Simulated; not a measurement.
## SnGe (model cell, started as rocksalt type): a soft mode frozen in

Wanted: the energy along a soft mode of SnGe (model cell, started as rocksalt type) and the structure at the end.

Main program and level: unnamed code; DFT PBEsol, scalar-relativistic, plane waves, PAW; PAW set soft_1.

The structure was built from a prototype and need not be the compound's stable phase.

### 1. The starting structure

Symmetry: Fm-3m, No. 225, cubic system. Conventional cell: a = 5.704 Å, b = 5.704 Å, c = 5.704 Å, α = 90.00°, β = 90.00°, γ = 90.00°. Nearest to Ge lie 6 Sn at 2.85 Å. Nearest to Sn lie 6 Ge at 2.85 Å. Farther neighbours are not listed.

Coordinates:

```cif
data_structure
_symmetry_space_group_name_H-M 'Fm-3m'
_symmetry_Int_Tables_number 225
_cell_length_a 5.7042
_cell_length_b 5.7042
_cell_length_c 5.7042
_cell_angle_alpha 90.000
_cell_angle_beta 90.000
_cell_angle_gamma 90.000
_cell_volume 185.60
loop_
_atom_site_label
_atom_site_type_symbol
_atom_site_symmetry_multiplicity
_atom_site_Wyckoff_symbol
_atom_site_fract_x
_atom_site_fract_y
_atom_site_fract_z
_atom_site_occupancy
Ge1 Ge 4 a 0.00000 0.00000 0.00000 1
Sn1 Sn 4 b 0.50000 0.00000 0.00000 1
```

### 2. The dispersion

The cell comes from relaxations at this level that are not shown. Stability and thermal properties need the whole zone. Linear response on a 4×4×4 q mesh gives force constants as far as a supercell of that size would.

input.yaml reads:

```yaml
crystal:
  lattice:
    - [0.0, 2.8520754066, 2.8520754066]
    - [2.8520754066, 0.0, 2.8520754066]
    - [2.8520754066, 2.8520754066, 0.0]
  atoms:
    - { symbol: Ge, position: [0.0, 0.0, 0.0] }
    - { symbol: Sn, position: [0.5, 0.5, 0.5] }
kpoints:
  mp_grid: { grid: [12, 12, 12] }
hamiltonian:
  xc: pbesol
  pseudopotentials: { kind: paw, paw: { folder: soft_1 }, xc_functional: pbe }
scf:
  occupations: { method: methfessel_paxton, width: 0.2 }
output:
  eigenvalues: true
phonons:
  method: dfpt
  qmesh: [4, 4, 4]
  temperatures: { t_max: 1000, t_step: 50 }
  qpath:
    path:
      - [[0.0, 0.0, 0.0], [0.5, 0.0, 0.5], [0.625, 0.25, 0.625]]
      - [[0.375, 0.375, 0.75], [0.0, 0.0, 0.0], [0.5, 0.5, 0.5], [0.5, 0.25, 0.75], [0.5, 0.0, 0.5]]
    npoints: 10
```

Command:

```sh
dft run input.yaml --threads 4 --pin off --max-ram 10240MiB --backend cpu --events-out ev --progress --plain --runs-dir out
```

Numbers of over 12 decimals in the logs are rounded to 6 here.

Output:

```text
Engine: dft, aarch64-unknown-linux-gnu
Pseudopotentials: kind: paw
Pseudopotential: Ge, paw, valence charge 14, recommended cutoff 420 eV (normal), soft_1/Ge.paw
Pseudopotential: Sn, paw, valence charge 14, recommended cutoff 420 eV (normal), soft_1/Sn.paw
Functional definition: PBEsol
  exchange = pbesol_x
  correlation = pbesol_c
Crystal: 2 atoms, lattice volume = 46.399 Å³
Basis set: ecut = 420 eV, 893 PW (Γ), exchange–correlation on 54×54×54 points (8 copies of the dense FFT grid, shifted against one another)
Bands: 18, of which v1, the nominal top of the filled ones, is band 14 counted from 1 (13 counted from 0)
Symmetry: 48 space group operations
k-points: 72 of 1728
Non-local potential: Ge, projectors of the file, l = 0: 2, l = 1: 2, l = 2: 3, l = 3: 1
Non-local potential: Sn, projectors of the file, l = 0: 2, l = 1: 2, l = 2: 2, l = 3: 1
PAW form: soft (Blöchl's): semilocal exchange-correlation on the pseudo side does not see the compensation charge
PAW frozen core: Ge, regenerated for the run's functional, and the local potential with it (the file was generated under x = pbe(κ = 0.804, μ = 0.219515), c = pbe(β = 0.066725))
PAW frozen core: Sn, regenerated for the run's functional, and the local potential with it (the file was generated under x = pbe(κ = 0.804, μ = 0.219515), c = pbe(β = 0.066725))
PAW one-centre angular grid: Ge, 590 points (default); XC on 64 Gauss nodes
PAW one-centre angular grid: Sn, 590 points (default); XC on 64 Gauss nodes
Initial density: superposition of atomic densities (chi_scale 0.1, normalization cell, long waves kept (reshape's long-wave potential 0.00 eV rms))
Initial wavefunctions: pseudopotential atomic-orbital guess
Functional: x = pbesol(κ = 0.804, μ = 0.123457), c = pbesol(β = 0.046)
SCF iter   1: F=—  HF=-10203.123760 eV  |F-HF|=—  |Δ(HF+E_count)|=         —  Δρ=1.71e-2  dr2=1.23e-1  ethr=3.10e-3  ⟨swp⟩=5.6  Hψ=6301  notcnv=0
preconditioner: auto → Kerker (q_TF=auto, 2.508 Å⁻¹)  [metal: Δε(μ)=0.085 eV  Ē_g=21.572 eV  σ=0.200 eV  W_gap=0.33  n_scr=14 (ndim 8)  ℏωp=28.8 eV  f_vac=0.000  D(μ)=1.37/eV (n_scr^D=14)]
SCF iter   2: F=—  HF=-10203.107238 eV  |F-HF|=—  |Δ(HF+E_count)|=   1.65e-2  S|Δr|=    0.00e0  Δρ=1.09e-2  dr2=4.79e-2  ethr=4.41e-4  ⟨swp⟩=1.1  Hψ=1883  notcnv=0
SCF iter   3: F=—  HF=-10203.103818 eV  |F-HF|=—  |Δ(HF+E_count)|=   3.42e-3  S|Δr|=    0.00e0  Δρ=2.06e-3  dr2=1.70e-3  ethr=1.71e-4  ⟨swp⟩=2.5  Hψ=2102  notcnv=0
SCF iter   4: F=—  HF=-10203.103242 eV  |F-HF|=—  |Δ(HF+E_count)|=   5.76e-4  S|Δr|=    0.00e0  Δρ=7.19e-4  dr2=2.11e-4  ethr=6.07e-6  ⟨swp⟩=2.0  Hψ=2214  notcnv=0
SCF iter   5: F=—  HF=-10203.103210 eV  |F-HF|=—  |Δ(HF+E_count)|=   3.21e-5  S|Δr|=    0.00e0  Δρ=2.91e-4  dr2=4.07e-5  ethr=7.53e-7  ⟨swp⟩=2.0  Hψ=2291  notcnv=0
SCF iter   6: F=—  HF=-10203.103231 eV  |F-HF|=—  |Δ(HF+E_count)|=   2.11e-5  S|Δr|=    0.00e0  Δρ=6.42e-5  dr2=2.71e-6  ethr=1.45e-7  ⟨swp⟩=2.0  Hψ=1577  notcnv=0
SCF iter   7: F=—  HF=-10203.103229 eV  |F-HF|=—  |Δ(HF+E_count)|=   1.93e-6  S|Δr|=    0.00e0  Δρ=1.00e-5  dr2=4.61e-8  ethr=9.68e-9  ⟨swp⟩=3.0  Hψ=2344  notcnv=0
SCF iter   8: F=—  HF=-10203.103229 eV  |F-HF|=—  |Δ(HF+E_count)|=   1.82e-8  S|Δr|=    0.00e0  Δρ=2.63e-6  dr2=3.47e-9  ethr=1.65e-10  ⟨swp⟩=2.1  Hψ=2283  notcnv=0
SCF iter   9: F=—  HF=-10203.103229 eV  |F-HF|=—  |Δ(HF+E_count)|=  7.95e-10  S|Δr|=    0.00e0  Δρ=5.51e-7  dr2=1.34e-10  ethr=1.24e-11  ⟨swp⟩=2.0  Hψ=1938  notcnv=0
SCF iter  10: F=—  HF=-10203.103229 eV  |F-HF|=—  |Δ(HF+E_count)|=  4.73e-11  S|Δr|=    0.00e0  Δρ=1.00e-7  dr2=4.06e-12  ethr=1.00e-12  ⟨swp⟩=4.5  Hψ=6267  notcnv=0
SCF iter  11: F=-10203.103229 eV  HF=-10203.103229 eV  |F-HF|=1.82e-12  |Δ(HF+E_count)|=  1.82e-12  S|Δr|=    0.00e0  Δρ=1.43e-8  dr2=5.70e-14  ethr=1.00e-12  ⟨swp⟩=5.7  Hψ=4985  notcnv=0
SCF 1 converged in 11 iterations: F = -10203.103229 eV  dr2 = 5.70e-14
  greatest PAW one-centre occupation: 0.998 electrons in one spin orbital (limit 2), on the Ge atom at site 0 (counted from 0), in its partial waves of l = 2
Initial density: read from a saved state, or passed on in memory by an earlier SCF of this step, an earlier step, the calling program or the single point that the run made first
iter 1 solved again at ethr=1.76e-7 eV; its pass at ethr=3.10e-3 eV (dr2=4.92e-5 eV) is discarded
SCF iter   1: F=—  HF=-10203.103227 eV  |F-HF|=—  |Δ(HF+E_count)|=         —  Δρ=1.35e-6  dr2=4.21e-10  ethr=1.76e-7  ⟨swp⟩=2.9  Hψ=9461  notcnv=0
eigensolver tolerance schedule: the retry pair's looser diagonalisation over-reported the residual by 116806.17 of it (diagonalisation noise at an unbounded share of the residual, at the tolerance the schedule requests for it); recorded, not acted on — ethr = c·dr2/N_el stays at c = 1.0e-1
preconditioner: auto → Kerker (q_TF=auto, 2.508 Å⁻¹)  [metal: Δε(μ)=0.041 eV  Ē_g=21.912 eV  σ=0.200 eV  W_gap=0.17  n_scr=14 (ndim 8)  ℏωp=28.8 eV  f_vac=0.000  D(μ)=1.30/eV (n_scr^D=14)]
SCF iter   2: F=—  HF=-10203.103229 eV  |F-HF|=—  |Δ(HF+E_count)|=   2.00e-6  S|Δr|=    0.00e0  Δρ=8.47e-7  dr2=1.80e-10  ethr=1.50e-12  ⟨swp⟩=3.9  Hψ=3557  notcnv=0
SCF iter   3: F=—  HF=-10203.103229 eV  |F-HF|=—  |Δ(HF+E_count)|=  1.86e-10  S|Δr|=    0.00e0  Δρ=5.06e-7  dr2=6.23e-11  ethr=1.00e-12  ⟨swp⟩=3.0  Hψ=2245  notcnv=0
SCF iter   4: F=—  HF=-10203.103229 eV  |F-HF|=—  |Δ(HF+E_count)|=  4.73e-11  S|Δr|=    0.00e0  Δρ=3.15e-7  dr2=2.36e-11  ethr=1.00e-12  ⟨swp⟩=1.0  Hψ=1296  notcnv=0
SCF iter   5: F=—  HF=-10203.103229 eV  |F-HF|=—  |Δ(HF+E_count)|=  1.46e-11  S|Δr|=    0.00e0  Δρ=2.15e-7  dr2=1.07e-11  ethr=1.00e-12  ⟨swp⟩=2.1  Hψ=2669  notcnv=0
SCF iter   6: F=-10203.103229 eV  HF=-10203.103229 eV  |F-HF|=1.64e-11  |Δ(HF+E_count)|=    0.00e0  S|Δr|=    0.00e0  Δρ=1.75e-7  dr2=7.26e-12  ethr=1.00e-12  ⟨swp⟩=2.0  Hψ=2308  notcnv=0
SCF 2 converged in 6 iterations: F = -10203.103229 eV  dr2 = 7.26e-12
phonons: the bands overlap, so this run is a metal and interpolates without the dipole-dipole term. If the crystal is really an insulator or semiconductor, its LO-TO splitting is missing
NSCF: frozen V_eff on 72 k-points
NSCF: frozen V_eff on 163 k-points
DFPT response loops at q = (0, 0, 0) (fractional): preconditioner auto → Kerker (q_TF=auto, 2.508 Å⁻¹) (partly filled bands, converged f_vac=0.000); β = 1.00, the filter's whole step (`scf.mixing.beta` (0.50) is not read by the response loops under this deck's `scf.mixing.preconditioner`; to damp them name `kerker` or `kerker_dos`, under which they read `scf.mixing.beta`, and type it under 1.00, their step now; both keys bind the ground state too); Broyden in place of MSR1
NSCF: frozen V_eff on 1872 k-points
DFPT response loops at q = (0, 0, 0.25) (fractional): mixed as the last ones told, above
NSCF: frozen V_eff on 952 k-points
DFPT response loops at q = (0, 0, -0.5) (fractional): mixed as the last ones told, above
NSCF: frozen V_eff on 1020 k-points
DFPT response loops at q = (0, 0.25, 0.25) (fractional): mixed as the last ones told, above
NSCF: frozen V_eff on 3456 k-points
DFPT response loops at q = (0, 0.25, -0.5) (fractional): mixed as the last ones told, above
NSCF: frozen V_eff on 1872 k-points
DFPT response loops at q = (0, 0.25, -0.25) (fractional): mixed as the last ones told, above
NSCF: frozen V_eff on 560 k-points
DFPT response loops at q = (0, -0.5, -0.5) (fractional): mixed as the last ones told, above
NSCF: frozen V_eff on 1020 k-points
DFPT response loops at q = (0.25, -0.5, -0.25) (fractional): mixed as the last ones told, above
SCF converged after 11 iterations
Stability not checked: this state was not tested for a lower state beside it, because cold or Methfessel-Paxton smearing, or corrected tetrahedra, fill the levels in a way that the test cannot read (fill_not_monotonic; see scf.lower_state_search)
Free energy (F): -10203.103229 eV
Harris-Foulkes:  -10203.103229 eV  (|F-HF|=1.82e-12)
Internal energy: -10203.101960 eV  (E = F + TS)
E sigma→0 (E₀):  -10203.102912 eV
Entropy (-TS):   -0.001270 eV (-0.635 meV/atom)
Fermi energy:    10.458772 eV
--- Per-component energies (eV) ---
  E_band       = -204.348665
  E_kinetic    = 260.719412
  E_local      = -3046.018243  (includes V_loc(G=0)·N_el)
  E_nonlocal   = 363.804198
  E_hartree    = 1486.650378
  E_xc         = -196.436319
  E_vxc        = -146.284021  (∫ρ·V_xc dr)
  E_paw        = -6265.317762  (= ΣΔE_a)
  E_vpaw       = -609.871081  (= ΣTr[D̂ρ^β])
  E_aug_tail   = 0.000308  (compensation charges beyond the density's cutoff)
  E_ewald      = -2807.706709
  E_core_change = 1.202777  (= ΣΔE_core)
  E_smearing   = -0.001270  (= −TS)
  E_closure    = -0.000000  (closes the sum)
  Σ components = -10203.103229   (vs F -10203.103229, Δ=0.00e0)
--- Band table (eV; the first three rows and the last of 72) ---
  k-point 0: bands = [... 10 lower, -1.5639, 9.9528, 10.6243, 10.6243, 10.6243, 16.6574, 16.6574, 16.6574]
  k-point 1: bands = [... 10 lower, -1.4697, 8.8264, 10.6277, 10.6277, 11.5020, 16.0968, 16.0968, 16.1704]
  k-point 2: bands = [... 10 lower, -1.1876, 7.3275, 10.6528, 10.6528, 12.2191, 15.0823, 15.0823, 15.4995]
  k-point 71: bands = [... 10 lower, 2.5536, 3.6511, 6.2371, 6.2371, 12.9033, 13.2862, 17.1104, 17.1104]
--- Phonons (Γ-DFPT): 2 representative perturbations + reference (Σ response iterations 6) ---
  ASR residual: 1.485e-5 → 0.000e0 eV/Å²; symmetrization residual: 9.773e-6 eV/Å²
  ASR residual per site (eV/Å²): 1.48e-5 5.27e-6
  Γ frequencies (cm⁻¹): 0.00 0.00 0.00 137.25 137.25 137.25
--- Phonons (arbitrary-q DFPT): 8 irreducible q on the 4×4×4 mesh ---
  q = [0.0000, 0.0000, 0.0000] (star 1, of the zone-centre solve; hermiticity 6.26e-6, symmetrization 4.65e-12): -0.00 0.00 0.00 137.25 137.25 137.25
  q = [0.0000, 0.0000, 0.2500] (star 8, 2 solved perturbations on 936 of 1728 k-point pairs; hermiticity 2.60e-6, symmetrization 4.21e-12): 57.21 57.21 77.83 102.55 102.55 108.73
  q = [0.0000, 0.0000, -0.5000] (star 4, 2 solved perturbations on 476 of 1728 k-point pairs; hermiticity 5.73e-12, symmetrization 3.15e-12): 91.52 91.52 108.55 108.55 115.83 129.42
  q = [0.0000, 0.2500, 0.2500] (star 6, 4 solved perturbations in 1608 linear systems a pass and spin channel, the states on 510 of 1728 k-point pairs; hermiticity 2.58e-6, symmetrization 1.61e-12): 12.26 12.26 95.19 109.02 142.88 142.88
  q = [0.0000, 0.2500, -0.5000] (star 24, 4 solved perturbations in 5328 linear systems a pass and spin channel, the states on 1728 of 1728 k-point pairs; hermiticity 5.98e-6, symmetrization 2.70e-12): 56.14 68.41 74.03 126.33 133.50 148.79
  q = [0.0000, 0.2500, -0.2500] (star 12, 4 solved perturbations in 2892 linear systems a pass and spin channel, the states on 936 of 1728 k-point pairs; hermiticity 6.85e-6, symmetrization 5.60e-12): 35.83 78.66 103.06 103.09 120.20 138.17
  q = [0.0000, -0.5000, -0.5000] (star 3, 4 solved perturbations in 886 linear systems a pass and spin channel, the states on 280 of 1728 k-point pairs; hermiticity 1.19e-5, symmetrization 1.19e-11): -11.47 -11.47 37.85 153.57 153.63 153.63
  q = [0.2500, -0.5000, -0.2500] (star 6, 4 solved perturbations in 1544 linear systems a pass and spin channel, the states on 510 of 1728 k-point pairs; hermiticity 6.30e-6, symmetrization 5.77e-12): 37.29 37.29 97.65 120.29 147.48 147.48
  sum rule: each row above includes the acoustic sum rule's correction from the zone centre's row sums; it moved no ω² by more than (0.24 cm⁻¹)²
  mesh force constants: q→R imaginary residual 7.88e-18; ASR residual 1.485e-5 → 0.000e0 eV/Å²; symmetrization residual 2.665e-15 eV/Å²
  interpolated dispersion: 62 rows × 6 modes
  density of states and harmonic sums: on the 20×20×20 q-mesh, interpolated from the force constants of a 4×4×4 supercell (no non-analytic term)
  largest difference from the sums on the solved wave vectors: F 2.50e-2 eV, S 3.27e-5 and C_V 7.76e-6 eV/K
  zero-point energy: 0.035631 eV/cell   skipped modes (ω ≤ 0): 27, of them read as no rigid motion or as one in doubt: 24 (5.025e-2 modes/cell left out, lowest -18.60 cm⁻¹)   left out of the sums: 8.44e-3 of the cell's modes: C_V's classical limit lies that fraction below 3 k_B per atom; for a crystal, a wire or a layer, F and S can be off by more, and a phonons.interpolated_qmesh denser along its periods is the remedy for the sampling
```

Wall time 4.5 min (4 threads of Arm Neoverse V2, shared host); peak memory 3.4 GiB; 18 min of CPU time.

Reading the cycles: dr2 is the Hartree energy of the density residual (eV), the measure of convergence; HF is the Harris–Foulkes estimate of the energy, which meets the free energy F at convergence.

Numbers from this step:

| Quantity | Value |
| --- | --- |
| volume per atom | 23.20 Å³ |
| gap on the k-mesh | 0 eV |
| sum-rule residual before enforcement | 1.48e-5 eV/Å² |
| lowest frequency on the path | -18.60 cm⁻¹ |
| point group | m-3m |
| highest frequency on the path or at a solved wavevector | 158.7 cm⁻¹ |
| highest optical mode at the zone centre (no LO-TO term) | 137.2 cm⁻¹ |
| lowest optical zone-centre mode | 137.2 cm⁻¹ |
| lowest mode on the q mesh (acoustic modes at Γ apart) | -11.47 cm⁻¹ |

Frequencies (cm⁻¹) solved at each irreducible wavevector; negative means imaginary. Frequencies by wavevector, by row:

| q in reciprocal lattice units | star | mode 1 | mode 2 | mode 3 | mode 4 | mode 5 | mode 6 |
| --- | --- | --- | --- | --- | --- | --- | --- |
| 0 0 0 | 1 | 0 | 0 | 0 | 137.2 | 137.2 | 137.2 |
| 0 0 0.25 | 8 | 57.2 | 57.2 | 77.8 | 102.5 | 102.5 | 108.7 |
| 0 0 -0.5 | 4 | 91.5 | 91.5 | 108.5 | 108.5 | 115.8 | 129.4 |
| 0 0.25 0.25 | 6 | 12.3 | 12.3 | 95.2 | 109 | 142.9 | 142.9 |
| 0 0.25 -0.5 | 24 | 56.1 | 68.4 | 74 | 126.3 | 133.5 | 148.8 |
| 0 0.25 -0.25 | 12 | 35.8 | 78.7 | 103.1 | 103.1 | 120.2 | 138.2 |
| 0 -0.5 -0.5 | 3 | -11.5 | -11.5 | 37.9 | 153.6 | 153.6 | 153.6 |
| 0.25 -0.5 -0.25 | 6 | 37.3 | 37.3 | 97.7 | 120.3 | 147.5 | 147.5 |

Interpolated from a 4×4×4 q mesh. Phonon branches along the path, in cm⁻¹:

| point | branch 1 | branch 2 | branch 3 | branch 4 | branch 5 | branch 6 |
| --- | --- | --- | --- | --- | --- | --- |
| Γ | 0 | 0 | 0 | 137 | 137 | 137 |
| halfway | 12 | 12 | 95 | 109 | 143 | 143 |
| X | -12 | -12 | 38 | 154 | 154 | 154 |
| halfway | 30 | 38 | 38 | 145 | 147 | 156 |
| U | 39 | 57 | 75 | 126 | 134 | 159 |
| jump to K | 39 | 57 | 75 | 126 | 134 | 159 |
| halfway | 30 | 81 | 89 | 92 | 110 | 126 |
| Γ | 0 | 0 | 0 | 137 | 137 | 137 |
| halfway | 57 | 57 | 78 | 102 | 102 | 109 |
| L | 92 | 92 | 109 | 109 | 116 | 129 |
| halfway | 66 | 70 | 99 | 111 | 138 | 140 |
| W | 37 | 37 | 98 | 120 | 148 | 148 |
| halfway | 16 | 39 | 65 | 139 | 143 | 157 |
| X | -12 | -12 | 38 | 154 | 154 | 154 |

The phonon branches as a text plot (rows in cm⁻¹):

```
    155 |        ***********                                *****
    148 |       * **   *    *                           ****  **
    140 |*     * *      **   **       **             ***    ***
    133 | *****          **    *    **  **       *****      **
    125 |       *         ***** *****          **  **
    118 |  *               *   *  **      *   *  **     ****
    111 |   *  *            *   ****       *** *********
    103 |                   ****            *  **  ***
     96 |    ****              * *           **       ******
     89 |    **            *    *            * *****
     81 |        *           *****          * *     *       *
     74 |                 * *                *       *       *
     66 |   *     **     * *     *         *          *
     59 |                 *       **        *          *
     52 |           *   **                              *     *
     44 |  *            *         **      **
     37 |            ***********    *                    ********
     29 |              *        *        **                 *  *
     22 | *                      *****                       *
     15 |  *****      *             *   **
      7 | *           *              *  *                     * *
      0 |*                            **
     -8 |       *                                              **
    -15 |        *****
         Γ           X  U|K            Γ         L        W     X
```

Symmetry leaves 8 wavevectors to solve. The lowest mode among them, the acoustic zeros apart, lies at q = (0, -0.5, -0.5) and is imaginary, 11.5i cm⁻¹, so the energy falls along it. Between them the interpolated path dips to 19i cm⁻¹.

### 3. The mode frozen in, largest atomic shift 0 Å

The mode followed lies at q = (0, -0.5, -0.5) with frequency 11.5i cm⁻¹ and is 2-fold degenerate, the softest among the wavevectors solved. At small amplitude the distorted cell has space group no. 63 by a symmetry search on the positions. The undistorted cell that holds it gives the zero of energy on the same k mesh.

System of this step: SnGe (model cell, started as rocksalt type). Symmetry: Fm-3m, No. 225, cubic system. The conventional cell has a = 5.704 Å, b = 5.704 Å, c = 5.704 Å, α = 90.00°, β = 90.00°, γ = 90.00°. Ge has 6 Sn at 2.85 Å nearest. Sn has 6 Ge at 2.85 Å nearest. Farther neighbours are not listed.

input.yaml, the sections that differ from step 2:

```yaml
crystal:
  lattice:
    - [0.0, -2.8520754066, -2.8520754066]
    - [0.0, 2.8520754066, -2.8520754066]
    - [5.7041508132, 0.0, 0.0]
  atoms:
    - { symbol: Ge, position: [0.5, 0.5, 0.5] }
    - { symbol: Ge, position: [0.0, 0.0, 0.0] }
    - { symbol: Sn, position: [0.5, 0.5, 0.0] }
    - { symbol: Sn, position: [0.0, 0.0, 0.5] }
kpoints:
  mp_grid: { grid: [10, 10, 8] }
output:
  forces: true
  stress: true
  eigenvalues: true
# hamiltonian, scf: as in step 2
# phonons: removed
```

Output:

```text
[...]
Crystal: 4 atoms, lattice volume = 92.799 Å³
Basis set: ecut = 420 eV, 1827 PW (Γ), exchange–correlation on 54×54×80 points (8 copies of the dense FFT grid, shifted against one another)
Bands: 34, of which v1, the nominal top of the filled ones, is band 28 counted from 1 (27 counted from 0)
Symmetry: 32 space group operations
[...]
k-points: 105 of 800
[...]
k-point 0: bands = [... 24 lower, 7.9884, 7.9884, 9.9547, 10.6258, 10.6258, 10.6271, 13.3686, 16.6571, ... 2 higher]
  k-point 1: bands = [... 24 lower, 8.0582, 8.0582, 9.1293, 10.4636, 10.4636, 11.6124, 13.4325, 15.6077, ... 2 higher]
  k-point 2: bands = [... 24 lower, 8.2001, 8.2646, 8.2646, 10.0545, 10.0545, 12.9822, 13.6236, 13.8088, ... 2 higher]
  k-point 104: bands = [... 24 lower, 6.2375, 6.2375, 6.2375, 6.2375, 12.9065, 12.9065, 13.2856, 13.2856, ... 2 higher]
[key lines of the parts left out:]
SCF converged after 8 iterations
Free energy (F): -20406.207563 eV
Fermi energy:    10.418955 eV
P = ⅓ Tr σ = 0.0482 GPa (0.482 kbar)
```

Elapsed: 4.1 s, on 4 threads; peak memory 0.54 GiB.

Numbers from this step:

```
pressure                         : 0.04817 GPa
energy from the undistorted cell : 0 meV/atom
```

The run ends at a pressure of 0.05 GPa.

(Part 1 of 3 ends here.)

[Logs are printed without paths, hosts, clocks, repeated set-up lines and the standing remarks that a program may print on its own settings, such as how far it seeks lower states.]

[Hosts, paths, dates, database ids (printed as entryN), source tags and the programs' standing remarks are cut or masked in the printed files.]
